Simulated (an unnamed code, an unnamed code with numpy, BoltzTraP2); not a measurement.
# CuAgI2 (invented, CuAu-ordered zincblende type): |S| of holes against n = N_ionised, fitted and tested on a withheld row

System: CuAgI2 (invented, CuAu-ordered zincblende type), 1 Cu, 1 Ag and 2 I in the cell, space group P-4m2. Cell as run: a = 4.440, b = 4.440, c = 6.493 Å, angles 90.0, 90.0, 90.0°, 4 atoms. From the study “CuAgI2 (invented, CuAu-ordered zincblende type): polar coupling, polarons and model mobilities”.

Method: DFT PBE, scalar-relativistic, plane waves, PAW (unnamed code). Settings shared by all rows: cutoff 420 eV. The relaxation-time mobilities include in-scattering, computed again from the inputs after a first pass without it. The continuum model cannot tell whether a carrier traps itself on a few atoms, as holes do in many halides and oxides. Two models stand side by side: the polaron model dresses the carrier and counts polar modes alone, while the relaxation-time model keeps the bare mass and adds acoustic and impurity scattering, so their mobilities need not agree. Hellwarth's formula also reads low where kT is well under the phonon energy, by about 3kT/2ħω. These are closed-form models on parabolic, isotropic bands, good for trends.

Parabolic valleys; elastic rates added, polar scattering with in-scattering (Rode's ladder).

The table, with one value held back:

| n = N_ionised (cm⁻³) | \|S\| of holes (μV/K) |
| --- | --- |
| 1.000e15 | 1191 |
| 1.000e16 | 993 |
| 1.000e17 | ? |
| 1.000e18 | 608 |
| 1.000e19 | 418 |
| 1.000e20 | 217 |

What |S| of holes should the row at n = N_ionised = 1.000e17 cm⁻³ hold? Fit a suitable law to the other rows.

**Law.** For a non-degenerate semiconductor the Seebeck coefficient moves by (k/e) ln 10 = 198 μV/K for each decade of carriers, a straight line in log10 n. Only rows with |S| over 200 μV/K (a picked bound, near the onset of degeneracy) and past any maximum of |S| are used. In symbols, S = c0 + c1 log10 n, with |S| of holes in μV/K.

**Fit.** Least squares on 5 rows: the means are 17.6 for log10 n and 685.4 for the value; the sums about the means are Sxx = 17.2 and Sxy = -3336.2. So c1 = Sxy/Sxx = -193.97 and c0 = 685.4 − c1 × 17.6 = 4099.19.

| n = N_ionised (cm⁻³) | log10 n | computed | fit | computed − fit |
| --- | --- | --- | --- | --- |
| 1.000e15 | 15 | 1191 | 1189.6 | 1.4 |
| 1.000e16 | 16 | 993 | 995.7 | -2.7 |
| 1.000e18 | 18 | 608 | 607.7 | 0.3 |
| 1.000e19 | 19 | 418 | 413.8 | 4.2 |
| 1.000e20 | 20 | 217 | 219.8 | -2.8 |

The slope is -194 μV/K a decade, 98 % of the non-degenerate 198.

**Prediction.** At n = N_ionised = 1.000e17 cm⁻³, log10 n = 17, so the law predicts 801.7 μV/K. The computed value is 798 μV/K, 3.7 below the prediction (0.5 % of it). The row lies between fitted rows, so this is an interpolation. The miss is 1.4 times the rms residual of the fit, 2.6.

Wall times in the study that this comes from, which may hold more runs than are used here (CuAgI2, 4 atoms), all on 2 threads of Arm Neoverse V2, shared host:

| program | run | level | k-mesh | cutoff | dense mesh | runs | wall time |
| --- | --- | --- | --- | --- | --- | --- | --- |
| unnamed code | SCF | PBE | 4×4×4 | 420 eV | – | 1 | 4.4 s |
| unnamed code | cell relaxation | PBE | 4×4×4 | 420 eV | – | 1 | 20 s |
| unnamed code | cell relaxation | PBE | 6×6×4 | 420 eV | – | 2 | 18 to 51 s each |
| unnamed code | SCF, dense-mesh levels and bands, from a saved state | PBE | 6×6×4 | 420 eV | 14×14×10 | 1 | 60 s |
| unnamed code | SCF and states at listed k-points, from a saved state | PBE | 6×6×4 | 420 eV | – | 1 | 38 s |
| BoltzTraP2 | BoltzTraP2 interpolation and integration | PBE | – | – | 14×14×10 | 1 | 4.4 s |
| unnamed code | relaxation of atoms and states at listed k-points | PBE | 6×6×4 | 420 eV | – | 6 | 14 to 46 s each |
| unnamed code | DFPT phonons | PBE | 6×6×4 | 420 eV | – | 1 | 3.6 min |
| unnamed code | SCF | PBE, spin-orbit | 6×6×4 | 420 eV | – | 2 | 37 to 53 s each |
| unnamed code | SCF, dense-mesh levels and bands, from a saved state | PBE, spin-orbit | 6×6×4 | 420 eV | 12×12×8 | 1 | 4.9 min |
| unnamed code | SCF and states at listed k-points, from a saved state | PBE, spin-orbit | 6×6×4 | 420 eV | – | 1 | 4.5 min |
| BoltzTraP2 | BoltzTraP2 interpolation and integration | PBE, spin-orbit | – | – | 12×12×8 | 1 | 3.3 s |

[Hosts, paths, dates, database ids (printed as entryN), source tags and the programs' standing remarks are cut or masked in the printed files.]
